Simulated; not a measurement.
# Simulated STM of Pt(100)-(2x1)-C, bridge site

Wanted: filled- and empty-state images of Pt(100)-(2x1)-C, bridge site.

Program: an electronic-structure code. Level of theory: plane-wave DFT, PBEsol, built-in PAW, in the first sound run; inputs show where later runs differ. Results are calculated unless marked as measured.

This is a report of a sequence of runs, with most program output left out.

### Step 1. The structure

The cell holds 9 atoms: 8 Pt and 1 C. Cell: a = 5.544 Å, b = 2.772 Å, c = 24.539 Å, α = 90.0°, β = 90.0°, γ = 90.0°. Vacuum lies along c.

### Step 2. Relaxation

The structure is relaxed first, because levels and dipoles at a surface follow the positions of the outer atoms.

Input file input.yaml:

```yaml
crystal:
  lattice:
    - [5.5437171645, 0.0, 0.0]
    - [0.0, 2.7718585823, 0.0]
    - [0.0, 0.0, 24.5393299853]
  atoms:
    - { symbol: Pt, position: [0.25, 0.5, 0.3463827254] }
    - { symbol: Pt, position: [0.75, 0.5, 0.3463827254] }
    - { symbol: Pt, position: [0.0, 0.0, 0.4262545068] }
    - { symbol: Pt, position: [0.5, 0.0, 0.4262545068] }
    - { symbol: Pt, position: [0.25, 0.5, 0.5061262882] }
    - { symbol: Pt, position: [0.75, 0.5, 0.5061262882] }
    - { symbol: Pt, position: [0.0, 0.0, 0.5859980696] }
    - { symbol: Pt, position: [0.5, 0.0, 0.5859980696] }
    - { symbol: C, position: [0.25, 0.0, 0.6536172746] }
kpoints:
  mp_grid: { grid: [5, 10, 1] }
hamiltonian:
  xc: pbesol
scf:
  occupations: { method: fermi_dirac, width: 0.1 }
  convergence: { dr2_threshold: 1.0e-08 }
efield:
  axis: 3
  dipole_correction: true
  ramp_position: 0.97
  ramp_width: 0.06
relax:
  f_tol: 0.015
  max_steps: 90
  constraints: [{ sites: [0, 1, 2, 3] }]
output:
  write_potential: true
  write_density: true
  volumetric_format: npy
```

Command:

```
> dft run input.yaml --threads 4 --pin off --max-ram 6144MiB --backend cpu --events-out ev --progress --plain --runs-dir out
```

The job ended after 1.8 min (4 threads of Arm Neoverse V1, shared host; peak memory 1.2 GiB; 7.2 min of CPU time).

Relaxation path:

```csv
step,energy less that of the first step (eV),largest force component (eV/Å)
1,0.0000,4.2783
2,-1.0438,2.7280
3,-1.2862,1.6145
4,-1.3592,0.5421
5,-1.3720,0.0553
6,-1.3722,0.0025
```

The run keeps the 4 symmetry operations that it works with, so distortions that break them were not tested.

The atoms that moved most (Å):

```
atom      dx     dy      dz  length
  C9   0.000  0.000  -0.453   0.453
 Pt8   0.067  0.000   0.090   0.112
 Pt7  -0.067  0.000   0.090   0.112
 Pt5   0.000  0.000  -0.023   0.023
 Pt6   0.000  0.000   0.013   0.013
```

The relaxed structure:

```cif
data_structure
_symmetry_space_group_name_H-M 'P 1'
_symmetry_Int_Tables_number 1
_cell_length_a 5.5437
_cell_length_b 2.7719
_cell_length_c 24.5393
_cell_angle_alpha 90.000
_cell_angle_beta 90.000
_cell_angle_gamma 90.000
_cell_volume 377.08
loop_
_atom_site_label
_atom_site_type_symbol
_atom_site_fract_x
_atom_site_fract_y
_atom_site_fract_z
_atom_site_occupancy
Pt1 Pt 0.25000 0.50000 0.34638 1
Pt2 Pt 0.75000 0.50000 0.34638 1
Pt3 Pt 0.00000 0.00000 0.42625 1
Pt4 Pt 0.50000 0.00000 0.42625 1
Pt5 Pt 0.25000 0.50000 0.50520 1
Pt6 Pt 0.75000 0.50000 0.50668 1
Pt7 Pt 0.98797 0.00000 0.58965 1
Pt8 Pt 0.51203 0.00000 0.58965 1
C9 C 0.25000 0.00000 0.63516 1
```

Numbers from this step:

```yaml
energy_at_zero_smearing: -99311.5247 eV
work_function_upper_face: 5.901 eV
work_function_lower_face: 5.761 eV
dipole_along_the_normal: -0.01189 e·Å
step_between_the_vacuum_levels: 0.1400 eV
```

The relaxation took 6 steps and lowered the energy by 1.4 eV; the largest force on the free atoms ends at 0.0025 eV/Å.

The work function of the upper face is 5.90 eV.

### Step 3. Band densities for the images

This step: plane-wave DFT, PBEsol, built-in PAW; Tersoff-Hamann images.

In the Tersoff-Hamann model the current follows the density of the states between the Fermi level and the bias, at the tip's place. That density is a faint tail, so the mesh is dense, empty bands are added and converged tightly, and narrow windows give the spectrum.

Input file input.yaml:

```yaml
crystal:
  lattice:
    - [5.5437171645, 0.0, 0.0]
    - [0.0, 2.7718585823, 0.0]
    - [0.0, 0.0, 24.5393299853]
  atoms:
    - { symbol: Pt, position: [0.25, 0.5, 0.3463827254] }
    - { symbol: Pt, position: [0.75, 0.5, 0.3463827254] }
    - { symbol: Pt, position: [0.0, 0.0, 0.4262545068] }
    - { symbol: Pt, position: [0.5, 0.0, 0.4262545068] }
    - { symbol: Pt, position: [0.25, 0.5, 0.5051991852] }
    - { symbol: Pt, position: [0.75, 0.5, 0.5066753593] }
    - { symbol: Pt, position: [-0.0120255015, 0.0, 0.5896456684] }
    - { symbol: Pt, position: [0.5120255015, 0.0, 0.5896456684] }
    - { symbol: C, position: [0.25, 0.0, 0.635162564] }
kpoints:
  mp_grid: { grid: [12, 22, 1] }
hamiltonian:
  xc: pbesol
scf:
  occupations: { method: fermi_dirac, width: 0.05 }
  convergence: { dr2_threshold: 1.0e-09 }
  n_extra_bands: 20
efield:
  axis: 3
  dipole_correction: true
  ramp_position: 0.97
  ramp_width: 0.06
output:
  band_densities:
    - { e_range: [-0.3, 0] }
    - { e_range: [-1.0, 0] }
    - { e_range: [-2.0, 0] }
    - { e_range: [0, 0.3] }
    - { e_range: [0, 1.0] }
    - { e_range: [0, 2.0] }
    - { e_range: [-2.0, -1.8] }
    - { e_range: [-1.8, -1.6] }
    - { e_range: [-1.6, -1.4] }
    - { e_range: [-1.4, -1.2] }
    - { e_range: [-1.2, -1.0] }
    - { e_range: [-1.0, -0.8] }
    - { e_range: [-0.8, -0.6] }
    - { e_range: [-0.6, -0.4] }
    - { e_range: [-0.4, -0.2] }
    - { e_range: [-0.2, 0.0] }
    - { e_range: [0.0, 0.2] }
    - { e_range: [0.2, 0.4] }
    - { e_range: [0.4, 0.6] }
    - { e_range: [0.6, 0.8] }
    - { e_range: [0.8, 1.0] }
    - { e_range: [1.0, 1.2] }
    - { e_range: [1.2, 1.4] }
    - { e_range: [1.4, 1.6] }
    - { e_range: [1.6, 1.8] }
    - { e_range: [1.8, 2.0] }
  band_residual_tolerance: 0.0001
  dos: { projected: true, e_range: [-5, 4] }
  write_potential: true
  write_density: true
  volumetric_format: npy
```

The job ended after 2.6 min (4 threads; peak memory 3.1 GiB).

Numbers from this step:

```yaml
energy_at_zero_smearing: -99311.5590 eV
work_function_upper_face: 5.916 eV
work_function_lower_face: 5.803 eV
dipole_along_the_normal: -0.009611 e·Å
decay_constant_at_minus_0p3_v: 1.462 Å⁻¹
decay_constant_at_minus_1_v: 1.445 Å⁻¹
decay_constant_at_minus_2_v: 1.465 Å⁻¹
decay_constant_at_plus_0p3_v: 1.367 Å⁻¹
decay_constant_at_plus_1_v: 1.328 Å⁻¹
decay_constant_at_plus_2_v: 1.265 Å⁻¹
step_between_the_vacuum_levels: 0.1132 eV
```

Tip height over the top atom over a1 and a2. Constant current at the density 2.214e-06 e/Å^3, sample bias +0.3 V.

Ten even steps from '_' (2.79 Å) to '@' (3.79 Å):
```
**##%%@@@@@@@@@@%%##**++--::..__..::--++
**##%%@@@@@@@@@@%%##**++--::..__..::--++
**##%%@@@@@@@@@@%%##**++--::..__..::--++
**##%%@@@@@@@@@@%%##**++--..______..--++
**##%%@@@@@@@@@@%%##**==--..______..--==
**##%%@@@@@@@@@@%%##**==--..______..--==
**##%%@@@@@@@@@@%%##**==--..______..--==
**##%%%%@@@@@@%%%%##**==::..______..::==
**##%%%%@@@@@@%%%%##**==::..______..::==
**##%%%%@@@@@@%%%%##**==::..______..::==
**##%%%%@@@@@@%%%%##**==::..______..::==
**##%%%%@@@@@@%%%%##**==::..______..::==
**##%%@@@@@@@@@@%%##**==--..______..--==
**##%%@@@@@@@@@@%%##**==--..______..--==
**##%%@@@@@@@@@@%%##**==--..______..--==
**##%%@@@@@@@@@@%%##**++--..______..--++
**##%%@@@@@@@@@@%%##**++--::..__..::--++
**##%%@@@@@@@@@@%%##**++--::..__..::--++
**##%%@@@@@@@@@@%%##**++--::..__..::--++
**##%%@@@@@@@@@@%%##**++--::..__..::--++
```
Columns: a1 from 0 to 0.95; rows upwards: a2 from 0 to 0.95.

Tip height over the top atom over a1 and a2. Constant current at the density 1.227e-06 e/Å^3, sample bias -0.3 V.

Ten even steps from '0' (2.83 Å) to '9' (3.81 Å):
```
68899999886542101245
67899999876532101235
67899999876532101235
67899999876532101235
67889998876431000134
57788988775431000134
56788888765421000124
56778887765421000124
56778887765321000123
56778887765321000123
56778887765321000123
56778887765421000124
56788888765421000124
57788988775431000134
67889998876431000134
67899999876532101235
67899999876532101235
67899999876532101235
68899999886542101245
68899999886542111245
```
Columns: a1 from 0 to 0.95; rows upwards: a2 from 0 to 0.95.

Tip height over the top atom over a1 and a2. Constant current at the density 4.308e-06 e/Å^3, sample bias -1 V.

Ten even steps from '0' (2.98 Å) to '9' (3.77 Å):
```
67899999876532111235
67899999876532101235
67899999876532101235
67899999876432101234
67889998876431000134
56788988765431000134
56788888765421000124
56788888765421000124
56778887765321000123
56778887765321000123
56778887765321000123
56788888765421000124
56788888765421000124
56788988765431000134
67889998876431000134
67899999876432101234
67899999876532101235
67899999876532101235
67899999876532111235
67899999876532111235
```
Columns: a1 from 0 to 0.95; rows upwards: a2 from 0 to 0.95.

Tip height over the top atom over a1 and a2. Constant current at the density 7.282e-06 e/Å^3, sample bias -2 V.

Values in Å, 12 rows by 16 columns, each cell a mean:
```
3.52 3.61 3.67 3.71 3.72 3.71 3.66 3.60 3.49 3.39 3.30 3.24 3.21 3.25 3.32 3.41
3.51 3.59 3.66 3.70 3.71 3.69 3.65 3.58 3.48 3.38 3.29 3.23 3.21 3.24 3.31 3.40
3.49 3.57 3.63 3.67 3.69 3.67 3.63 3.56 3.46 3.36 3.28 3.21 3.19 3.22 3.29 3.38
3.46 3.54 3.60 3.64 3.66 3.64 3.59 3.53 3.43 3.34 3.25 3.19 3.17 3.20 3.27 3.35
3.44 3.52 3.58 3.62 3.63 3.61 3.57 3.51 3.41 3.32 3.24 3.18 3.16 3.19 3.25 3.33
3.43 3.51 3.57 3.61 3.62 3.60 3.56 3.49 3.40 3.31 3.23 3.17 3.15 3.18 3.24 3.32
3.43 3.51 3.57 3.61 3.62 3.61 3.56 3.50 3.40 3.31 3.23 3.18 3.16 3.18 3.25 3.33
3.45 3.53 3.59 3.63 3.65 3.63 3.58 3.52 3.42 3.33 3.25 3.19 3.17 3.20 3.26 3.35
3.48 3.56 3.62 3.66 3.67 3.66 3.61 3.55 3.45 3.35 3.27 3.20 3.18 3.21 3.28 3.37
3.50 3.59 3.65 3.69 3.70 3.68 3.64 3.57 3.47 3.38 3.29 3.22 3.20 3.23 3.30 3.39
3.52 3.60 3.67 3.71 3.72 3.70 3.66 3.59 3.49 3.39 3.30 3.23 3.21 3.24 3.31 3.41
3.53 3.61 3.68 3.72 3.73 3.71 3.67 3.60 3.50 3.40 3.31 3.24 3.22 3.25 3.32 3.41
```
Columns: a1 from 0 to 0.95; rows upwards: a2 from 0 to 0.95.

Density over a1 and a2. Constant height 3.5 Å over the top atom, sample bias -2 V.

Ten even steps from '_' (0.29 × 1e-5 e/Å³) to '@' (1.52 × 1e-5 e/Å³):
```
--++**%%@@@@@@%%**++--::..__________..::
--++**%%@@@@@@%%**++--::..__________..::
--==**##%%@@%%##**==--::..__________..::
--==**##%%%%%%##**==--::..__________..::
--==++**######**++==--....__________....
::--++**######**++--::....__________....
::--==++******++==--::..______________..
::--==++******++==--::..______________..
::--==++++**++++==--::..______________..
::--==++++++++++==--::..______________..
::--==++++**++++==--::..______________..
::--==++******++==--::..______________..
::--==++******++==--::..______________..
::--++**######**++--::....__________....
--==++**######**++==--....__________....
--==**##%%%%%%##**==--::..__________..::
--==**##%%@@%%##**==--::..__________..::
--++**%%@@@@@@%%**++--::..__________..::
--++**%%@@@@@@%%**++--::..__________..::
--++##%%@@@@@@%%##++--::..__________..::
```
Columns: a1 from 0 to 0.95; rows upwards: a2 from 0 to 0.95.

The local density of states 4 A over the top atom by energy, zero at the Fermi level; values in e/(Å³ eV):

```csv
energy (eV),mean over the cell,over C (atom 9),over Pt (atom 7)
-1.90,6.0e-7,8.6e-7,6.4e-7
-1.70,8.6e-7,1.2e-6,9.1e-7
-1.50,5.4e-7,8.2e-7,5.7e-7
-1.30,6.8e-7,1.1e-6,7.0e-7
-1.10,6.4e-7,1.1e-6,6.6e-7
-0.90,7.6e-7,1.2e-6,7.8e-7
-0.70,1.2e-6,2.3e-6,1.2e-6
-0.50,1.2e-6,2.6e-6,1.3e-6
-0.30,1.0e-6,2.3e-6,1.1e-6
-0.10,8.4e-7,2.0e-6,8.8e-7
0.10,1.5e-6,3.3e-6,1.4e-6
0.30,1.8e-6,3.7e-6,1.7e-6
0.50,2.7e-6,5.5e-6,2.6e-6
0.70,2.9e-6,6.0e-6,2.7e-6
0.90,2.6e-6,5.2e-6,2.4e-6
1.10,5.3e-6,1.1e-5,5.1e-6
1.30,7.3e-6,1.5e-5,6.7e-6
1.50,5.5e-6,1.1e-5,5.0e-6
1.70,2.5e-6,5.0e-6,2.5e-6
1.90,3.4e-6,7.2e-6,3.2e-6
```

States from 0 to 0.3 eV. Table of planar mean of the window's density by height over the top atom:

| height over the top atom (Å) | planar mean of the window's density (e/Å³) |
| --- | --- |
| 1.50 | 5.2e-4 |
| 1.75 | 2.6e-4 |
| 2.00 | 1.3e-4 |
| 2.25 | 6.8e-5 |
| 2.50 | 3.4e-5 |
| 2.75 | 1.7e-5 |
| 3.00 | 8.7e-6 |
| 3.25 | 4.4e-6 |
| 3.50 | 2.2e-6 |
| 3.75 | 1.1e-6 |
| 4.00 | 5.6e-7 |
| 4.25 | 2.8e-7 |
| 4.50 | 1.4e-7 |
| 4.75 | 7.3e-8 |
| 5.00 | 3.7e-8 |
| 5.25 | 1.9e-8 |
| 5.50 | 9.6e-9 |
| 5.75 | 4.9e-9 |
| 6.00 | 2.5e-9 |
| 6.25 | 1.3e-9 |
| 6.50 | 6.6e-10 |
| 6.75 | 3.4e-10 |
| 7.00 | 1.7e-10 |

Projected DOS per atom over height of the atomic layer and energy from the Fermi level. Layers: Pt2 Pt2 Pt2 Pt2 C from below.

Ten even steps from '0' (0.13 states/eV) to '9' (2.27 states/eV), each cell a mean:
```
00001
00003
00003
00001
00002
00013
00014
10012
21101
77511
77631
96431
95530
83640
94671
93571
64451
88771
67760
45661
45551
45550
```
Columns: height of the atomic layer (Å) from 8.5 to 15.6 (not evenly spaced); rows upwards: energy from the Fermi level (eV) from -4.97 to 3.92.

Band density in the ca plane at fractional y = 0.000, with atoms of Pt and C within 0.2 Å of it.

Ten steps, logarithmic in the rise over the least value, from '0' (0.00 Å⁻³) to '9' (0.22 Å⁻³), each cell a mean:
```
01110137999862001367787520000000000000000000
11221125898741111245686420000000000000000000
12222213565421121123454210000000000000000000
12222211233211221111222110000000000000000000
12222213565421121123454210000000000000000000
11221125898741111246686420000000000000000000
01110137999862001367787520000000000000000000
01110137999862001357878521000000000000000000
11111136899852001247866422210000000000000000
11221114677631111125644455421000000000000000
12222211344311211112324577531000000000000000
12222212344311211112324577531000000000000000
11221114678631111135644455420000000000000000
11111136899852001247866422210000000000000000
01100137999862001357878521000000000000000000
```
Columns run along c (16.0 Å, from fractional 0.29 to 0.94 of the cell), rows up along a (5.5 Å). Atoms in or near the plane, at fractional coordinates: Pt at (0.43, 0.00), Pt at (0.43, 0.50), Pt at (0.59, 0.99), Pt at (0.59, 0.51), C at (0.64, 0.25).

[end of part 1 of 2]

[Logs are printed without paths, hosts, clocks, repeated set-up lines and the standing remarks that a program may print on its own settings, such as how far it seeks lower states.]

[Hosts, paths, dates, database ids (printed as entryN), source tags and the programs' standing remarks are cut or masked in the printed files.]
